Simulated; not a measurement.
## Cs4Sr3CaF12 (Ca on 25 % of the Sr sites, one arrangement): unfolded bands

Wanted: the spectral function A(k,E) of Cs4Sr3CaF12 (Ca on 25 % of the Sr sites, one arrangement) along the parent's path. Spin–orbit coupling is left out of the bands unless a step names it.

Calculated with an electronic-structure code; DFT, PBE, plane-wave PAW, default files, scalar-relativistic.

The structure was built from a prototype and need not be the compound's stable phase.

## Step 1: The structure

Symmetry: Im-3m, No. 229, cubic system. Conventional cell: a = 9.466 Å, b = 9.466 Å, c = 9.466 Å, α = 90.00°, β = 90.00°, γ = 90.00°. Nearest to Cs lie 12 F at 3.35 Å. Ca has 6 F at 2.37 Å nearest. Nearest to Sr lie 6 F at 2.37 Å. Nearest to F lie 1 Sr at 2.37 Å and 1 Ca at 2.37 Å and 4 Cs at 3.35 Å. Nearest to F lie 2 Sr at 2.37 Å and 4 Cs at 3.35 Å. It derives from CsSrF3. How the cell was made: substitutional alloy; site: Sr; solute: Ca; fraction 0.25; sites picked by the rule 'clustered', which a small cell need not show; lattice typed at the start. Farther neighbours and most contacts between anions are not listed.

## Step 2: Relaxation

Atoms near a foreign or missing neighbour move off the ideal sites, so they are relaxed first.

input.yaml

```yaml
crystal:
  lattice:
    - [4.7329075125, -4.7329075125, -4.7329075125]
    - [-4.7329075125, 4.7329075125, -4.7329075125]
    - [4.7329075125, 4.7329075125, 4.7329075125]
  atoms:
    - { symbol: Cs, position: [0.5, 0.5, 0.0] }
    - { symbol: Cs, position: [0.0, 0.0, 0.0] }
    - { symbol: Cs, position: [0.0, 0.5, 0.5] }
    - { symbol: Cs, position: [0.5, 0.0, 0.5] }
    - { symbol: Ca, position: [0.5, 0.5, 0.5] }
    - { symbol: Sr, position: [0.0, 0.0, 0.5] }
    - { symbol: Sr, position: [0.0, 0.5, 0.0] }
    - { symbol: Sr, position: [0.5, 0.0, 0.0] }
    - { symbol: F, position: [0.75, 0.75, 0.5] }
    - { symbol: F, position: [0.25, 0.25, 0.5] }
    - { symbol: F, position: [0.25, 0.75, 0.0] }
    - { symbol: F, position: [0.75, 0.25, 0.0] }
    - { symbol: F, position: [0.5, 0.25, 0.25] }
    - { symbol: F, position: [0.0, 0.75, 0.25] }
    - { symbol: F, position: [0.0, 0.25, 0.75] }
    - { symbol: F, position: [0.5, 0.75, 0.75] }
    - { symbol: F, position: [0.25, 0.5, 0.25] }
    - { symbol: F, position: [0.75, 0.0, 0.25] }
    - { symbol: F, position: [0.75, 0.5, 0.75] }
    - { symbol: F, position: [0.25, 0.0, 0.75] }
kpoints:
  mp_grid: { grid: [4, 4, 4] }
scf:
  occupations: { method: fermi_dirac, width: 0.02 }
  n_extra_bands: 16
hamiltonian:
  xc: pbe
  pseudopotentials: { kind: paw }
output:
  forces: true
relax:
  f_tol: 0.04
  max_steps: 40
```

Command:

```sh
$ dft run input.yaml --threads 4 --pin off --max-ram 12288MiB --backend cpu --events-out ev --progress --plain --runs-dir out
```

Numbers of over 12 decimals in the logs are rounded to 6 here.

What it wrote:

```text
scf.n_extra_bands = 16 over 80 filled bands (N_el = 160.0): the run solves 96 bands
Engine: dft, aarch64-unknown-linux-gnu
Pseudopotentials: kind: paw
Pseudopotential: Cs, paw, valence charge 9, recommended cutoff 420 eV (normal), Cs.paw
Pseudopotential: Ca, paw, valence charge 10, recommended cutoff 420 eV (normal), Ca.paw
Pseudopotential: Sr, paw, valence charge 10, recommended cutoff 420 eV (normal), Sr.paw
Pseudopotential: F, paw, valence charge 7, recommended cutoff 420 eV (normal), F.paw
Functional definition: PBE
  parameter kappa = 0.804
  parameter beta = 0.066725
  exchange = pbe_x(kappa = kappa, mu = beta*pi^2/3)
  correlation = pbe_c(beta = beta)
Crystal: 20 atoms, lattice volume = 424.076 Å³
Basis set: ecut = 420 eV, 8391 PW (Γ), exchange–correlation on 120×120×120 points (8 copies of the dense FFT grid, shifted against one another)
Bands: 96, of which v1, the nominal top of the filled ones, is band 80 counted from 1 (79 counted from 0)
Symmetry: 48 space group operations
Space group: Im-3m (ITA 229), of the structure as read, at distance tolerance 7.5e-5 Å
k-points: 8 of 64
Non-local potential: Cs, projectors of the file, l = 0: 3, l = 1: 2, l = 2: 2, l = 3: 2
Non-local potential: Ca, projectors of the file, l = 0: 3, l = 1: 2, l = 2: 2
Non-local potential: Sr, projectors of the file, l = 0: 3, l = 1: 2, l = 2: 2
Non-local potential: F, projectors of the file, l = 0: 2, l = 1: 2, l = 2: 1
PAW form: soft (Blöchl's): semilocal exchange-correlation on the pseudo side does not see the compensation charge
PAW one-centre angular grid: Cs, 194 points (default); XC on 64 Gauss nodes
PAW one-centre angular grid: Ca, 110 points (default); XC on 64 Gauss nodes
PAW one-centre angular grid: Sr, 110 points (default); XC on 64 Gauss nodes
PAW one-centre angular grid: F, 110 points (default); XC on 64 Gauss nodes
Initial density: superposition of atomic densities (neutral atoms: chi_scale 0, normalization atom), corrected by the library's trained network
Initial wavefunctions: pseudopotential atomic-orbital guess
Functional: x = pbe(κ = 0.804, μ = 0.219515), c = pbe(β = 0.066725)
SCF iter   1: F=—  HF=-44867.882831 eV  |F-HF|=—  |Δ(HF+E_count)|=         —  Δρ=5.35e-4  dr2=1.16e-3  ethr=1.77e-3  ⟨swp⟩=12.4  Hψ=4317  notcnv=0  defer=1
preconditioner: auto → Resta (q_TF=auto, 2.319 Å⁻¹)  ε∞=3.0  [insulator: Δε(μ)=6.466 eV  Ē_g=15.679 eV  σ=0.020 eV  W_gap=1.00  n_scr=86 (ndim 8)  ℏωp=22.2 eV  f_vac=0.049  D(μ)=0.00/eV (n_scr^D=0)  ε∞_Penn≈3.0]
SCF iter   2: F=—  HF=-44867.897479 eV  |F-HF|=—  |Δ(HF+E_count)|=   1.46e-2  Δρ=4.37e-4  dr2=6.61e-4  ethr=7.23e-7  ⟨swp⟩=3.0  Hψ=2239  notcnv=0  defer=36
SCF iter   3: F=—  HF=-44867.897684 eV  |F-HF|=—  |Δ(HF+E_count)|=   2.05e-4  Δρ=1.71e-4  dr2=2.25e-4  ethr=4.13e-7  ⟨swp⟩=2.0  Hψ=990  notcnv=0  defer=36
SCF iter   4: F=—  HF=-44867.897824 eV  |F-HF|=—  |Δ(HF+E_count)|=   1.39e-4  Δρ=5.06e-5  dr2=1.18e-5  ethr=1.41e-7  ⟨swp⟩=2.0  Hψ=1133  notcnv=0  defer=36
iter 5 did not close the SCF: its close was put off for the readings that it lacked (scf_convergence_deferred on its scf_iter line)
SCF iter   5: F=-44867.897825 eV  HF=-44867.897825 eV  |F-HF|=1.29e-7  |Δ(HF+E_count)|=   1.51e-6  Δρ=2.94e-5  dr2=3.10e-6  ethr=7.38e-9  ⟨swp⟩=2.2  Hψ=1180  notcnv=0  defer=36
SCF iter   6: F=-44867.897826 eV  HF=-44867.897826 eV  |F-HF|=4.51e-7  |Δ(HF+E_count)|=   1.20e-6  Δρ=1.50e-5  dr2=6.07e-7  ethr=1.94e-9  ⟨swp⟩=2.5  Hψ=2290  notcnv=0
SCF 1 converged in 6 iterations: F = -44867.897826 eV  dr2 = 6.07e-7
  greatest PAW one-centre occupation: 0.995 electrons in one spin orbital (limit 2), on the Ca atom at site 4 (counted from 0), in its partial waves of l = 0
relax step   1: F+E_penalty+E_count = -44867.89782595 eV  Δ(F+E_penalty+E_count) = +0.000e0 eV  max|allowed force component| = 8.059e-1 eV/Å  Δτ_max = 0.0000 Å  (6 SCF iters, dr2 threshold 4.00e-5 eV, accepted)
Initial density: handed on by an earlier stage of this run
Initial wavefunctions: those handed on with the density
iter 1 solved again at ethr=7.22e-5 eV; its pass at ethr=3.10e-3 eV (dr2=1.15e-1 eV) is discarded
SCF iter   1: F=—  HF=-44868.113259 eV  |F-HF|=—  |Δ(HF+E_count)|=         —  Δρ=8.42e-3  dr2=1.18e-1  ethr=7.22e-5  ⟨swp⟩=2.8  Hψ=2689  notcnv=0  defer=79
preconditioner: auto → Resta (q_TF=auto, 2.319 Å⁻¹)  ε∞=3.0  [insulator: Δε(μ)=6.388 eV  Ē_g=15.727 eV  σ=0.020 eV  W_gap=1.00  n_scr=86 (ndim 8)  ℏωp=22.2 eV  f_vac=0.051  D(μ)=0.00/eV (n_scr^D=0)  ε∞_Penn≈3.0]
SCF iter   2: F=—  HF=-44868.078560 eV  |F-HF|=—  |Δ(HF+E_count)|=   3.47e-2  Δρ=3.92e-3  dr2=2.35e-2  ethr=7.22e-5  ⟨swp⟩=2.0  Hψ=1229  notcnv=0  defer=79
SCF iter   3: F=—  HF=-44868.072680 eV  |F-HF|=—  |Δ(HF+E_count)|=   5.88e-3  Δρ=1.18e-3  dr2=2.86e-3  ethr=1.47e-5  ⟨swp⟩=2.4  Hψ=1305  notcnv=0  defer=81
SCF iter   4: F=—  HF=-44868.072036 eV  |F-HF|=—  |Δ(HF+E_count)|=   6.44e-4  Δρ=3.89e-4  dr2=3.58e-4  ethr=1.79e-6  ⟨swp⟩=2.0  Hψ=1268  notcnv=0  defer=81
SCF iter   5: F=-44868.071932 eV  HF=-44868.071943 eV  |F-HF|=1.10e-5  |Δ(HF+E_count)|=   9.21e-5  Δρ=5.45e-5  dr2=2.04e-5  ethr=2.54e-8  ⟨swp⟩=4.0  Hψ=3102  notcnv=0
SCF 2 converged in 5 iterations: F = -44868.071932 eV  dr2 = 2.04e-5
relax step   2: F+E_penalty+E_count = -44868.07193245 eV  Δ(F+E_penalty+E_count) = -1.741e-1 eV  max|allowed force component| = 2.046e-1 eV/Å  Δτ_max = 0.0961 Å  (5 SCF iters, dr2 threshold 4.06e-5 eV, accepted)
SCF iter   1: F=—  HF=-44868.085305 eV  |F-HF|=—  |Δ(HF+E_count)|=         —  Δρ=1.62e-3  dr2=4.28e-3  ethr=2.72e-5  ⟨swp⟩=4.1  Hψ=1655  notcnv=0  defer=75
preconditioner: auto → Resta (q_TF=auto, 2.319 Å⁻¹)  ε∞=3.0  [insulator: Δε(μ)=6.418 eV  Ē_g=15.738 eV  σ=0.020 eV  W_gap=1.00  n_scr=86 (ndim 8)  ℏωp=22.2 eV  f_vac=0.050  D(μ)=0.00/eV (n_scr^D=0)  ε∞_Penn≈3.0]
SCF iter   2: F=—  HF=-44868.084056 eV  |F-HF|=—  |Δ(HF+E_count)|=   1.25e-3  Δρ=7.55e-4  dr2=8.11e-4  ethr=2.68e-6  ⟨swp⟩=2.2  Hψ=1389  notcnv=0  defer=75
SCF iter   3: F=—  HF=-44868.083716 eV  |F-HF|=—  |Δ(HF+E_count)|=   3.40e-4  Δρ=1.18e-4  dr2=2.02e-5  ethr=5.07e-7  ⟨swp⟩=2.0  Hψ=1268  notcnv=0  defer=75
SCF iter   4: F=—  HF=-44868.083717 eV  |F-HF|=—  |Δ(HF+E_count)|=   4.65e-7  Δρ=7.21e-5  dr2=1.28e-5  ethr=1.64e-9  ⟨swp⟩=5.0  Hψ=2931  notcnv=0
SCF iter   5: F=-44868.083713 eV  HF=-44868.083713 eV  |F-HF|=1.36e-7  |Δ(HF+E_count)|=   3.57e-6  Δρ=8.14e-6  dr2=3.18e-7  ethr=1.64e-9  ⟨swp⟩=3.0  Hψ=2978  notcnv=0
SCF 3 converged in 5 iterations: F = -44868.083713 eV  dr2 = 3.18e-7
relax step   3: F+E_penalty+E_count = -44868.08371319 eV  Δ(F+E_penalty+E_count) = -1.178e-2 eV  max|allowed force component| = 7.726e-3 eV/Å  Δτ_max = 0.0185 Å  (5 SCF iters, dr2 threshold 2.62e-6 eV, accepted)
iter 1 solved again at ethr=1.96e-10 eV; its pass at ethr=3.10e-3 eV (dr2=3.14e-7 eV) is discarded
SCF iter   1: F=—  HF=-44868.083675 eV  |F-HF|=—  |Δ(HF+E_count)|=         —  Δρ=8.07e-6  dr2=3.15e-7  ethr=1.96e-10  ⟨swp⟩=1.0  Hψ=1842  notcnv=0  defer=75
preconditioner: auto → Resta (q_TF=auto, 2.319 Å⁻¹)  ε∞=3.0  [insulator: Δε(μ)=6.422 eV  Ē_g=15.738 eV  σ=0.020 eV  W_gap=1.00  n_scr=86 (ndim 8)  ℏωp=22.2 eV  f_vac=0.050  D(μ)=0.00/eV (n_scr^D=0)  ε∞_Penn≈3.0]
SCF iter   2: F=—  HF=-44868.083713 eV  |F-HF|=—  |Δ(HF+E_count)|=   3.84e-5  Δρ=4.56e-6  dr2=1.18e-7  ethr=1.96e-10  ⟨swp⟩=2.0  Hψ=1301  notcnv=0  defer=75
SCF iter   3: F=-44868.083713 eV  HF=-44868.083713 eV  |F-HF|=3.21e-8  |Δ(HF+E_count)|=   7.81e-9  Δρ=3.37e-6  dr2=4.08e-8  ethr=6.25e-11  ⟨swp⟩=4.2  Hψ=2537  notcnv=0
SCF 4 converged in 3 iterations: F = -44868.083713 eV  dr2 = 4.08e-8
relax step   4: F+E_penalty+E_count = -44868.08371328 eV  Δ(F+E_penalty+E_count) = -9.877e-8 eV  max|allowed force component| = 7.669e-3 eV/Å  Δτ_max = 0.0000 Å  (3 SCF iters, accepted)
SCF converged after 3 iterations
Free energy (F): -44868.083713 eV
Harris-Foulkes:  -44868.083713 eV  (|F-HF|=3.21e-8)
Internal energy: -44868.083713 eV  (E = F + TS)
E sigma→0 (E₀):  -44868.083713 eV
Fermi energy:    5.432093 eV
--- Per-component energies (eV) ---
  E_band       = -972.241090
  E_kinetic    = 4075.688243
  E_local      = -11782.875540  (includes V_loc(G=0)·N_el)
  E_nonlocal   = 1671.306186
  E_hartree    = 4266.375470
  E_xc         = -2326.438015
  E_vxc        = -2408.535599  (∫ρ·V_xc dr)
  E_paw        = -31614.093460  (= ΣΔE_a)
  E_vpaw       = -1060.605268  (= ΣTr[D̂ρ^β])
  E_aug_tail   = 0.024695  (compensation charges beyond the density's cutoff)
  E_ewald      = -9158.071293
  E_smearing   = -0.000000  (= −TS)
  E_closure    = -0.000000  (closes the sum)
  Σ components = -44868.083713   (vs F -44868.083713, Δ=0.00e0)
--- Forces (eV/Å), atoms counted from 1 ---
  atom   1  Cs     0.00000000    -0.00000000    -0.00000000
  atom   2  Cs     0.00000000    -0.00000000     0.00000000
  atom   3  Cs    -0.00000000     0.00000000     0.00000000
  atom   4  Cs     0.00000000     0.00000000    -0.00000000
  atom   5  Ca     0.00000000    -0.00000000    -0.00000000
  atom   6  Sr     0.00000000    -0.00000000     0.00000000
  atom   7  Sr    -0.00000000    -0.00000000    -0.00000000
  atom   8  Sr     0.00000000     0.00000000    -0.00000000
  atom   9  F     -0.00000000    -0.00000000    -0.00766938
  atom  10  F     -0.00000000     0.00000000     0.00766938
  atom  11  F      0.00000000    -0.00000000    -0.00000000
  atom  12  F      0.00000000    -0.00000000    -0.00000000
  atom  13  F     -0.00000000    -0.00766938     0.00000000
  atom  14  F      0.00000000     0.00000000     0.00000000
  atom  15  F     -0.00000000     0.00000000    -0.00000000
  atom  16  F      0.00000000     0.00766938     0.00000000
  atom  17  F     -0.00766938     0.00000000    -0.00000000
  atom  18  F      0.00000000    -0.00000000    -0.00000000
  atom  19  F      0.00766938    -0.00000000    -0.00000000
  atom  20  F      0.00000000     0.00000000     0.00000000
  max |Σ_I F_I| component: 1.73e-18 eV/Å
--- Relaxed structure (4 steps of the walk, 4 accepted, 0 SCFs on fresh bases) ---
  F+E_penalty+E_count = -44868.08371328 eV   max|allowed force component| = 7.669e-3 eV/Å
  atoms:
    - { symbol: Cs, position: [0.5, 0.5, 0] }
    - { symbol: Cs, position: [1.8326192423951508e-19, 1.832619242395153e-19, 0] }
    - { symbol: Cs, position: [1.83261924239516e-19, 0.5, 0.5] }
    - { symbol: Cs, position: [0.5, 1.8326192423951328e-19, 0.5] }
    - { symbol: Ca, position: [0.5, 0.5, 0.5] }
    - { symbol: Sr, position: [0.0, 0.0, 0.5] }
    - { symbol: Sr, position: [0.0, 0.5, 0.0] }
    - { symbol: Sr, position: [0.5, 0.0, 0.0] }
    - { symbol: F, position: [0.741805, 0.741805, 0.5] }
    - { symbol: F, position: [0.258195, 0.258195, 0.5] }
    - { symbol: F, position: [0.250000, 0.75, 0.0] }
    - { symbol: F, position: [0.75, 0.250000, 0.0] }
    - { symbol: F, position: [0.5, 0.258195, 0.258195] }
    - { symbol: F, position: [0.0, 0.75, 0.250000] }
    - { symbol: F, position: [0.0, 0.250000, 0.75] }
    - { symbol: F, position: [0.5, 0.741805, 0.741805] }
    - { symbol: F, position: [0.258195, 0.5, 0.258195] }
    - { symbol: F, position: [0.75, 0.0, 0.250000] }
    - { symbol: F, position: [0.741805, 0.5, 0.741805] }
    - { symbol: F, position: [0.250000, 0.0, 0.75] }
```

The job ended after 18 s (4 threads of Arm Neoverse V2, shared host; peak memory 1.4 GiB; 67 s of CPU time).

The steps of the relaxation:

```csv
step,energy less that of the first step (eV),largest force component (eV/Å)
1,0.0000,0.8059
2,-0.1741,0.2046
3,-0.1859,0.0077
4,-0.1859,0.0077
```

Forces are held to the 48 operations that the run works with; a distortion that breaks them can't arise in this run.

The atoms that moved most (Å):

```csv
atom,dx,dy,dz,length
F13,0.000,0.078,0.000,0.078
F17,0.078,0.000,0.000,0.078
F10,0.000,0.000,-0.078,0.078
F9,0.000,0.000,0.078,0.078
F19,-0.078,0.000,0.000,0.078
F16,0.000,-0.078,0.000,0.078
```

Numbers from this step:

```yaml
free_energy: -44868.0837 eV
fermi_energy: 5.432 eV
gap_by_band_count: 6.423 eV
symmetry_operations: 48
```

The relaxation ends 9.3 meV an atom lower, with a largest force component of 0.0077 eV/Å.

[end of part 1 of 3]

[Logs are printed without paths, hosts, clocks, repeated set-up lines and the standing remarks that a program may print on its own settings, such as how far it seeks lower states.]

[Hosts, paths, dates, database ids (printed as entryN), source tags and the programs' standing remarks are cut or masked in the printed files.]

[Maps of the electrostatic potential energy from the program leave out the sawtooth potential of an applied field or a dipole correction, so their vacuum need not be flat; work functions include it.]
